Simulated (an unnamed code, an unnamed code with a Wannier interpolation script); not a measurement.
Rows from a G0W0 calculation on WSO (2H monolayer (Janus)) (unnamed code; G0W0 on PBE, plane waves, PAW; 12×12×1 mesh, 366 empty bands, screening to 80 eV), in eV. Spin-orbit coupling is left out.

```tsv
row	Σx	Σc	Vxc	Z
A	-16.39	-3.59	-20.65	0.74
B	-13.59	-4.28	-18.70	0.73
C	-16.66	-3.76	-21.28	0.73
D	-19.98	0.87	-18.87	0.74
E	-21.05	1.83	-18.92	0.74
F	-20.77	1.29	-19.31	0.74
```

**Question.** Which rows are filled states and which are empty ones, and how can one tell?

Filled: D, E and F. Empty: A, B and C. The sign of Σc tells: for a filled state bare exchange, which holds its interaction with itself, lies below Vxc (Σx − Vxc is -1.1 eV or lower here) and screening gives part back as a positive Σc. For an empty state Σx lies above Vxc (+4.3 eV or more) and the Coulomb hole leaves Σc negative.

Cost of the run (unnamed code, G0W0, PBE, WSO, 3 atoms, k-mesh 12×12×1, cutoff 420 eV, 366 empty bands, screening cutoff 80 eV, contour deformation): 28 min of wall time on 8 threads of Arm Neoverse V1, shared host.

[Paths, hosts, dates, memory and timing lines, banners, echoed tables and standing remarks are left out of the program output.]

[Logs are printed without paths, hosts, clocks, repeated set-up lines and the standing remarks that a program may print on its own settings, such as how far it seeks lower states.]

[Runs of the session that timed out or met a known fault of the program may be left out.]

[Hosts, paths, dates, database ids (printed as entryN), source tags and the programs' standing remarks are cut or masked in the printed files.]
